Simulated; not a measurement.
# N on W(100): change of the work function, part 2 of 2

How does N on the hollow site change the work function of W(100) as the layer fills?

Plane-wave DFT, PBE, built-in PAW.

So far, work function, upper face (eV): step 2 (the clean slab) 4.14; step 3 (46 atoms, coverage 0.111 ML, cell 3x3) 4.13; step 4 (21 atoms, coverage 0.25 ML, cell 2x2) 4.05.

## Step 5: The covered slab, k-mesh 6×6×1, coverage 0.5 ML

System of this step: W10N (N/W(100)). The cell holds 22 atoms: 20 W and 2 N. Its edges and angles: a = 6.320 Å, b = 6.320 Å, c = 25.110 Å, α = 90.0°, β = 90.0°, γ = 90.0°. Vacuum lies along c.

input.yaml reads:

```yaml
crystal:
  lattice:
    - [6.32, 0.0, 0.0]
    - [0.0, 6.32, 0.0]
    - [0.0, 0.0, 25.1098318166]
  atoms:
    - { symbol: W, position: [0.0, 0.0, 0.3584253398] }
    - { symbol: W, position: [0.25, 0.25, 0.4213488993] }
    - { symbol: W, position: [0.0, 0.0, 0.4842393472] }
    - { symbol: W, position: [0.25, 0.25, 0.5497362957] }
    - { symbol: W, position: [0.0, 0.0, 0.6067028418] }
    - { symbol: W, position: [0.0, 0.5, 0.3584253398] }
    - { symbol: W, position: [0.25, 0.75, 0.4213488993] }
    - { symbol: W, position: [0.0, 0.5, 0.4842393472] }
    - { symbol: W, position: [0.25, 0.75, 0.5497362957] }
    - { symbol: W, position: [0.0, 0.5, 0.6067028418] }
    - { symbol: W, position: [0.5, 0.0, 0.3584253398] }
    - { symbol: W, position: [0.75, 0.25, 0.4213488993] }
    - { symbol: W, position: [0.5, 0.0, 0.4842393472] }
    - { symbol: W, position: [0.75, 0.25, 0.5497362957] }
    - { symbol: W, position: [0.5, 0.0, 0.6067028418] }
    - { symbol: W, position: [0.5, 0.5, 0.3584253398] }
    - { symbol: W, position: [0.75, 0.75, 0.4213488993] }
    - { symbol: W, position: [0.5, 0.5, 0.4842393472] }
    - { symbol: W, position: [0.75, 0.75, 0.5497362957] }
    - { symbol: W, position: [0.5, 0.5, 0.6067028418] }
    - { symbol: "N", position: [0.25, 0.25, 0.6415746602] }
    - { symbol: "N", position: [0.75, 0.75, 0.6415746602] }
kpoints:
  mp_grid: { grid: [6, 6, 1] }
hamiltonian:
  xc: pbe
scf:
  occupations: { method: fermi_dirac, width: 0.1 }
  convergence: { dr2_threshold: 1.0e-08 }
efield:
  axis: 3
  dipole_correction: true
  ramp_position: 0.97
  ramp_width: 0.06
relax:
  f_tol: 0.02
  max_steps: 60
  constraints: [{ sites: [0, 1, 5, 6, 10, 11, 15, 16] }]
output:
  dos: { projected: true, e_range: [-8, 4] }
  write_potential: true
  write_density: true
  volumetric_format: npy
  elf: true
```

The run is started by

```console
$ dft run input.yaml --threads 4 --pin off --max-ram 16384MiB --backend cpu --events-out ev --progress --plain --runs-dir out
```

Wall time 5.9 min (4 threads of Arm Neoverse V1, shared host); peak memory 4.2 GiB.

Relaxation path:

```
step  energy less that of the first step (eV)  largest force component (eV/Å)
   1                                   0.0000                          2.6096
   2                                  -1.3574                          1.8910
   3                                  -1.6663                          0.1856
   4                                  -1.6734                          0.0282
   5                                  -1.6737                          0.0046
```

The run keeps the 16 symmetry operations that it works with, so distortions that break them were not tested.

The atoms that moved most (Å):

```csv
atom,dx,dy,dz,length
N21,0.000,0.000,-0.301,0.301
N22,0.000,0.000,-0.301,0.301
W5,0.000,0.000,0.132,0.132
W10,0.000,0.000,0.132,0.132
W15,0.000,0.000,0.132,0.132
W20,0.000,0.000,0.132,0.132
W19,0.000,0.000,-0.110,0.110
W4,0.000,0.000,-0.110,0.110
```

The relaxed structure:

```cif
data_structure
_symmetry_space_group_name_H-M 'P 1'
_symmetry_Int_Tables_number 1
_cell_length_a 6.3200
_cell_length_b 6.3200
_cell_length_c 25.1098
_cell_angle_alpha 90.000
_cell_angle_beta 90.000
_cell_angle_gamma 90.000
_cell_volume 1002.95
loop_
_atom_site_label
_atom_site_type_symbol
_atom_site_fract_x
_atom_site_fract_y
_atom_site_fract_z
_atom_site_occupancy
W1 W 0.00000 0.00000 0.35843 1
W2 W 0.25000 0.25000 0.42135 1
W3 W 0.00000 0.00000 0.48447 1
W4 W 0.25000 0.25000 0.54537 1
W5 W 0.00000 0.00000 0.61198 1
W6 W 0.00000 0.50000 0.35843 1
W7 W 0.25000 0.75000 0.42135 1
W8 W 0.00000 0.50000 0.48447 1
W9 W 0.25000 0.75000 0.55149 1
W10 W 0.00000 0.50000 0.61198 1
W11 W 0.50000 0.00000 0.35843 1
W12 W 0.75000 0.25000 0.42135 1
W13 W 0.50000 0.00000 0.48447 1
W14 W 0.75000 0.25000 0.55149 1
W15 W 0.50000 0.00000 0.61198 1
W16 W 0.50000 0.50000 0.35843 1
W17 W 0.75000 0.75000 0.42135 1
W18 W 0.50000 0.50000 0.48447 1
W19 W 0.75000 0.75000 0.54537 1
W20 W 0.50000 0.50000 0.61198 1
N21 N 0.25000 0.25000 0.62960 1
N22 N 0.75000 0.75000 0.62960 1
```

The density of states has structure finer than the step of the table below, so its rows give means over 0.5 eV, whole bins alone (the curve runs from -8 to 1.92 eV). Peaks (eV: height): -3.97: 41.8, -3.55: 43.6, -2.80: 43.7, -2.47: 42.6, 0.78: 41.1, 0.90: 56.9, 1.77: 51.8.

Table of density of states by energy, zero at the Fermi level; means over each step:

energy (eV), density of states (states/eV a cell) and a bar from the least value:
```
     -7.5        3.1 
     -7.0        5.7 ###
     -6.5        7.6 #####
     -6.0        9.3 #######
     -5.5       17.0 #################
     -5.0       14.0 #############
     -4.5       13.9 #############
     -4.0       19.2 ###################
     -3.5       23.0 ########################
     -3.0       28.2 ##############################
     -2.5       24.9 ##########################
     -2.0       23.9 #########################
     -1.5       18.8 ###################
     -1.0       16.8 ################
     -0.5       16.3 ################
      0.0       16.3 ################
      0.5       20.2 ####################
      1.0       25.6 ###########################
      1.5       22.7 #######################
```

The relaxation took 5 steps and lowered the energy by 1.7 eV; the largest force on the free atoms ends at 0.0046 eV/Å.

The covered face has 3.44 eV, -0.70 eV against the clean one; the bare back face has moved by +0.01 eV, a measure of how thin the slab is.

## Step 6: The covered slab, k-mesh 12×12×1, coverage 1 ML

System of this step: W5N (N/W(100)). The cell holds 6 atoms: 5 W and 1 N. Its edges and angles: a = 3.160 Å, b = 3.160 Å, c = 25.110 Å, α = 90.0°, β = 90.0°, γ = 90.0°. Vacuum lies along c.

input.yaml, the sections that differ from step 5:

```yaml
crystal:
  lattice:
    - [3.16, 0.0, 0.0]
    - [0.0, 3.16, 0.0]
    - [0.0, 0.0, 25.1098318166]
  atoms:
    - { symbol: W, position: [0.0, 0.0, 0.3584253398] }
    - { symbol: W, position: [0.5, 0.5, 0.4213488993] }
    - { symbol: W, position: [0.0, 0.0, 0.4842393472] }
    - { symbol: W, position: [0.5, 0.5, 0.5497362957] }
    - { symbol: W, position: [0.0, 0.0, 0.6067028418] }
    - { symbol: "N", position: [0.5, 0.5, 0.6415746602] }
kpoints:
  mp_grid: { grid: [12, 12, 1] }
relax:
  f_tol: 0.02
  max_steps: 60
  constraints: [{ sites: [0, 1] }]
output:
  write_potential: true
  write_density: true
  volumetric_format: npy
# hamiltonian, scf, efield: as in step 5
```

It took 60 s on 4 threads; peak memory 0.67 GiB.

The steps of the relaxation:

```
step  energy less that of the first step (eV)  largest force component (eV/Å)
   1                                   0.0000                          4.6593
   2                                  -0.7569                          1.4333
   3                                  -0.8877                          0.5184
   4                                  -0.9071                          0.1918
   5                                  -0.9103                          0.0293
   6                                  -0.9102                          0.0230
   7                                  -0.9103                          0.0026
```

Relaxation step 6 was tried and not accepted.

The run keeps the 8 symmetry operations that it works with, so distortions that break them were not tested.

The atoms that moved most (Å):

| atom | dx | dy | dz | length |
| --- | --- | --- | --- | --- |
| W5 | 0.000 | 0.000 | 0.293 | 0.293 |
| N6 | 0.000 | 0.000 | -0.246 | 0.246 |
| W4 | 0.000 | 0.000 | -0.043 | 0.043 |
| W3 | 0.000 | 0.000 | 0.028 | 0.028 |

Final coordinates:

```xyz
6
Lattice="3.1600 0.0000 0.0000 0.0000 3.1600 0.0000 0.0000 0.0000 25.1098" Properties=species:S:1:pos:R:3
W     0.0000    0.0000    9.0000
W     1.5800    1.5800   10.5800
W     0.0000    0.0000   12.1876
W     1.5800    1.5800   13.7612
W     0.0000    0.0000   15.5274
N     1.5800    1.5800   15.8635
```

The relaxation took 7 steps and lowered the energy by 0.91 eV; the largest force on the free atoms ends at 0.0026 eV/Å.

The covered face has 3.55 eV, -0.59 eV against the clean one; the bare back face has moved by -0.08 eV, a measure of how thin the slab is.

## Step 7: Work function against coverage

This step: plane-wave DFT, PBE, built-in PAW; work function against coverage.

The runs are now put side by side.

Numbers from this step:

```yaml
work_function_of_the_clean_face: 4.140 eV
largest_change_of_the_work_function: -0.7039 eV
```

The work function of the covered face by coverage:

```csv
coverage (adsorbates/nm²),work function of the covered face (eV)
0.00,4.14
1.11,4.13
2.50,4.05
5.01,3.44
10.01,3.55
```

The dipole per adsorbate comes from the change of the cell's dipole. Coverage, by row:

```
coverage (1/nm²)  coverage (ML)  work function (eV)  change (eV)  dipole per adsorbate, positive end outwards (debye)  mean height of the added atoms over the highest substrate atom (Å)
           1.113         0.1111               4.128     -0.01171                                                0.009                                                               0.517
           2.504           0.25                4.05      -0.0905                                                0.094                                                              0.5487
           5.007            0.5               3.436      -0.7039                                                0.377                                                              0.4424
           10.01              1               3.547      -0.5928                                                0.137                                                              0.3361
```

## Step 8: Outcome

```
work function of the clean face                        : 4.14 eV
work function at 0.11 ML                               : 4.13 eV
work function at 0.25 ML                               : 4.05 eV
work function at 0.5 ML                                : 3.44 eV
work function at 1 ML                                  : 3.55 eV
dipole per adsorbate at 0.11 ML, positive end outwards : 0.01 D
```

At the lowest coverage N changes the work function of W(100) by under 0.15 eV, within the error of so thin a slab; the largest change, -0.70 eV, comes at higher coverage. The work function passes a minimum near 0.5 ML among the coverages run and rises again. The slab has 5 layers, at the tabulated experimental lattice constant, one starting site was run, and quantum-size effects of a slab this thin can reach one or two tenths of an eV.

[Logs are printed without paths, hosts, clocks, repeated set-up lines and the standing remarks that a program may print on its own settings, such as how far it seeks lower states.]

[Hosts, paths, dates, database ids (printed as entryN), source tags and the programs' standing remarks are cut or masked in the printed files.]

[Maps of the electrostatic potential energy from the program leave out the sawtooth potential of an applied field or a dipole correction, so their vacuum need not be flat; planar profiles and work functions include it.]

[The density of states shown here was stored with 400 of the rows of the run's finer table, so its peaks can read low, often by over a quarter, or be missed, and its means over a window can be off by a tenth or more.]
